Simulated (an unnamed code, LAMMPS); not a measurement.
# Forces and charges in free surface of ionic liquid triethylsulfonium formate with water at 340 K (81 atoms), part 2 of 2

Wanted: forces, charges and levels of free surface of ionic liquid triethylsulfonium formate with water at 340 K (81 atoms).

unnamed code; Kohn-Sham DFT, PBE+D4, PAW (set soft_2), plane waves.

The cell: 21 C, 3 S, 50 H and 7 O. The network of contacts between molecules at the start is that of the classical potential that made the cell. The Brillouin zone is sampled at Γ only, in a cell whose shortest periodic width is 9 Å.

So far. Step 3 (Plane-wave single point): Between -21 and -18 eV lie 18 more states.

**3. Plane-wave single point (continued)**

Valence density in the cb plane at fractional x = 0.283, with atoms of S and C and H and O within 0.2 Å of it. It is the smooth field of the valence electrons, not physical close to the nuclei.

Values in e/Å³, 12 rows by 16 columns, each cell a mean:
```
0.0 0.0 0.0 0.0 0.0 0.0 0.1 0.6 0.2 0.0 0.0 0.0 0.0 0.0 0.0 0.1
0.0 0.0 0.0 0.0 0.0 0.0 0.2 1.4 0.3 0.0 0.0 0.0 0.0 0.0 0.0 0.9
0.0 0.0 0.0 0.0 0.0 0.0 0.5 2.4 0.3 0.0 0.0 0.4 0.5 0.0 0.0 0.5
0.0 0.0 0.0 0.0 0.0 0.0 0.8 3.8 0.2 0.0 0.0 2.1 3.2 0.1 0.2 0.1
0.0 0.0 0.0 0.0 0.0 0.0 0.1 0.4 0.1 0.0 0.0 0.9 1.4 0.1 1.2 0.5
0.0 0.0 0.0 0.0 0.0 0.0 0.0 0.0 0.0 0.0 0.0 0.1 0.1 0.1 1.2 1.4
0.0 0.0 0.0 0.1 0.1 0.0 0.0 0.0 0.0 0.0 0.0 0.0 0.0 0.1 1.0 0.7
0.0 0.0 0.0 0.1 0.1 0.0 0.0 0.0 0.0 0.0 0.0 0.0 0.0 0.0 0.3 0.1
0.0 0.0 0.0 0.0 0.0 0.0 0.0 0.0 0.0 0.0 0.0 0.0 0.0 0.0 0.0 0.0
0.0 0.0 0.0 0.0 0.0 0.0 0.0 0.0 0.0 0.0 0.0 0.1 0.0 0.0 0.0 0.0
0.0 0.0 0.0 0.0 0.0 0.0 0.0 0.0 0.0 0.0 0.0 0.0 0.0 0.0 0.0 0.0
0.0 0.0 0.0 0.0 0.0 0.0 0.0 0.1 0.0 0.0 0.0 0.0 0.0 0.0 0.0 0.0
```
Columns run along c (16.0 Å, from fractional 0.25 to 1.00 of the cell), rows up along b (8.6 Å). Atoms in or near the plane, at fractional coordinates: H at (0.97, 0.85), O at (0.59, 0.72), O at (0.81, 0.68).

Electrostatic potential energy in the cb plane at fractional x = 0.283, with atoms of S and C and H and O within 0.2 Å of it. With pseudopotentials it is smooth inside the atoms' cores, unlike the true potential.

Ten even steps from '0' (-26 eV) to '9' (5 eV), each cell a mean:
```
99999999999999999998888999999999999999999998
99999999999999999986337899999999999999999888
99999999999999999972004899999999999999998623
99999999999999999982004899999999999999998501
99999999999999999983037999999999889999998755
89999999999999999950028999999998426999999887
88999999999999999940018999999995001899988888
88899999999999999982159999999995001899867888
88888889999999999999999999999998325999702677
88888888888899999999999999999999999999730045
88888888888889999999999999999999999999830012
88888888888888999999999999999999999999851131
88888888887788899999999999999999999999722675
88888888887788888999999999999999999999722788
98888888888888888999999999999999999999877888
99888888888888899999999999999999999999999999
99988888888888999999999999999998889999999999
99998888888889999999999999999998889999999999
99999998899999999999999999999998889999999999
99999999999999999999999999999999999999999999
99999999999999999999999999999999999999999999
99999999999999999999999999999999999999999999
99999999999999999999999999999999999999999999
```
Columns run along c (16.0 Å, from fractional 0.25 to 1.00 of the cell; values clipped at the 3rd and 97th percentile), rows up along b (8.6 Å). Atoms in or near the plane, at fractional coordinates: H at (0.97, 0.85), O at (0.59, 0.72), O at (0.81, 0.68).

Mean Löwdin charges: C -0.28, H +0.22, O -0.58, S +0.73 e (they miss 1.6 % of the electrons, so they add up to more than the cell's charge). The largest share in the top eV of filled states is O p (91 % of the projected weight), and in the lowest eV of empty states S p (44 % of the projected weight).

**4. Local order**

These statistics describe the geometry on which the runs were made.

Normalised to the volume that the atoms fill. g(r), total and by pair (bins of 0.2 Å):

```tsv
r (Å)	total	H-H	H-C	H-O	H-S	C-C	C-O
0.90	0.17	0.00	0.00	1.54	0.00	0.00	0.00
1.10	6.52	0.00	19.90	1.40	0.00	0.00	0.00
1.30	0.59	0.00	0.00	0.00	0.00	0.00	13.25
1.50	0.81	0.17	0.00	1.23	0.00	9.12	0.00
1.70	1.58	3.88	0.00	0.00	0.00	0.00	0.00
1.90	0.80	0.95	0.25	0.38	0.00	0.00	0.00
2.10	1.44	0.19	3.70	1.79	0.00	0.00	0.00
2.30	1.31	1.95	0.88	0.00	4.31	0.00	0.00
2.50	1.00	1.45	0.15	0.69	6.14	0.00	0.00
2.70	1.22	0.58	1.33	1.58	1.81	2.84	0.00
2.90	1.04	1.02	0.94	1.56	2.88	0.00	0.00
3.10	1.01	1.42	0.71	0.77	1.48	0.72	1.06
3.30	0.81	0.60	0.59	2.01	1.63	1.07	0.68
3.50	0.82	0.87	0.68	1.43	0.28	0.19	2.02
3.70	0.88	0.81	0.93	1.07	1.76	0.18	1.53
3.90	0.91	0.95	0.93	0.77	0.69	1.21	0.91
4.10	0.97	0.81	1.04	1.05	0.20	1.79	1.28
4.30	1.08	1.20	1.22	0.96	0.00	0.38	1.88
4.50	1.12	1.20	0.99	1.32	0.17	1.60	1.56
4.70	1.07	1.04	1.18	1.39	0.47	0.85	1.26
4.90	1.03	0.86	1.23	1.41	0.71	0.67	1.31
5.10	1.04	0.95	1.02	1.58	0.14	1.09	1.50
5.30	1.02	1.14	0.75	1.25	0.49	1.49	1.13
5.50	0.98	0.98	0.97	1.12	0.57	0.85	1.50
5.70	0.95	1.14	0.78	0.86	0.85	0.43	1.61
5.90	1.05	1.03	0.96	1.31	0.69	1.54	0.91
6.10	0.87	0.84	0.91	0.87	0.91	0.57	1.50
6.30	0.78	0.69	0.76	1.04	0.86	0.94	0.53
```

Bonds by pair of elements; cutoffs follow the first minimum of g(r), held within bounds set by covalent radii, and pairs that aren't listed don't count as bonded:

```tsv
pair A-B	cutoff (Å)	bonds	mean length (Å)	spread (Å)	shortest (Å)	B about A	A about B
H-C	1.34	48	1.09	0.035	1.02	0.96	2.29
H-O	1.21	2	1	0	1	0.04	0.286
C-C	1.85	9	1.52	0.015	1.49	0.857	0.857
C-O	1.68	6	1.26	0.018	1.24	0.286	0.857
C-S	2.21	9	1.84	0.038	1.77	0.429	3
```

How many atoms have how many bonded neighbours:

```tsv
element	mean	1	2	3	4
C	3.86	0	0	3	18
H	1	50	0	0	0
O	1.14	6	1	0	0
S	3	0	0	3	0
```

Bond angles, per cent of each kind in bins of 5°:

```tsv
angle (°)	C-C-H	H-C-H	H-C-S
95–100	2.2	5.6	5.6
100–105	17.8	19.4	11.1
105–110	35.6	30.6	38.9
110–115	28.9	33.3	27.8
115–120	13.3	11.1	16.7
120–125	2.2	0.0	0.0
```

Bond angles (no mean is given where the spread exceeds 20°):

```tsv
angle	count	mean (°)	spread (°)
C-C-H	45	110	5
H-C-H	36	108	5.2
H-C-S	18	109	4.5
C-C-S	9	111	4.1
C-S-C	9	95.4	2.8
```

Bond length by coordination (bonds to H left out):

```tsv
element	coordination	atoms	mean bond length (Å)
C	3	3	1.26
C	4	18	1.62
O	1	6	1.26
```

With the cutoffs above, 86 % of C atoms have 4, all H atoms have 1, 86 % of O atoms have 1 and all S atoms have 3 bonded neighbours. The C-C-H angle averages 110° with a spread of 5°.

The surroundings of C6, which bears the longest force, nearest first, numbered as they follow in the input and with coordinates relative to it.

```tsv
atom	x	y	z	distance (Å)	bonds	Löwdin charge (e)	Fx	Fy	Fz (eV/Å)
C6	0.00	0.00	0.00	0.00	4	-0.39	0.32	-2.97	-1.48
H18	-0.06	0.15	1.03	1.04	1	0.23	-0.13	1.05	2.08
H19	-0.95	-0.55	-0.19	1.11	1	0.24	0.24	0.36	-0.61
C7	1.22	-0.93	-0.16	1.55	4	-0.47	-0.14	0.55	1.00
S3	0.19	1.54	-0.88	1.78	3	0.73	-2.37	0.53	0.99
H20	2.07	-0.35	0.17	2.11	1	0.20	0.70	0.23	0.54
H22	1.16	-1.82	0.51	2.22	1	0.22	-0.23	0.31	-0.46
H21	1.53	-1.19	-1.14	2.25	1	0.22	-0.33	-0.58	-1.17
H12	-2.20	1.31	-0.64	2.64	1	0.23	-0.08	-0.05	0.26
H17	1.56	1.57	1.56	2.70	1	0.19	0.24	-0.62	-0.03
C4	-0.08	2.65	0.59	2.72	4	-0.29	-0.20	0.76	-0.48
C2	-1.61	1.74	-1.45	2.78	4	-0.31	0.52	-0.51	-0.75
H13	-1.04	2.41	1.16	2.86	1	0.22	0.60	0.28	-1.43
```

The column of bonds counts only the pairs H-C within 1.34 Å, H-O within 1.21 Å, C-C within 1.85 Å, C-O within 1.68 Å, C-S within 2.21 Å; other neighbours, such as metal atoms beside each other in a compound, aren't counted, and periodic images can show an atom twice.

**5. What came out**

```
free energy per atom                             : -157.3513 eV/atom
r.m.s. force component                           : 0.9292 eV/Å
gap (highest filled to lowest empty level) : 1.073 eV
wall time of the 1 DFT run                       : 5 s
```

Between filled and empty levels lie 1.07 eV (at Γ alone); a semilocal functional tends to put such gaps too low. With the cutoffs above, 86 % of C atoms have 4, all H atoms have 1, 86 % of O atoms have 1 and all S atoms have 3 bonded neighbours.

What to keep in mind: The force components of 0.93 eV/Å r.m.s. come partly from thermal motion and partly from the difference between the classical potential and DFT, above all in bond lengths inside molecules.

Wall times in the study that this comes from, which may hold more runs than are used here (H50C21S3O7, 81 atoms), on shared hosts:

| program | run | level | k-mesh | cutoff | hardware | wall time |
| --- | --- | --- | --- | --- | --- | --- |
| unnamed code | SCF and DOS | PBE+D4 | 1×1×1 | 420 eV | 8 threads of Arm Neoverse V2 | 5 s |

[Logs are printed without paths, hosts, clocks, repeated set-up lines and the standing remarks that a program may print on its own settings, such as how far it seeks lower states.]

[Hosts, paths, dates, database ids (printed as entryN), source tags and the programs' standing remarks are cut or masked in the printed files.]
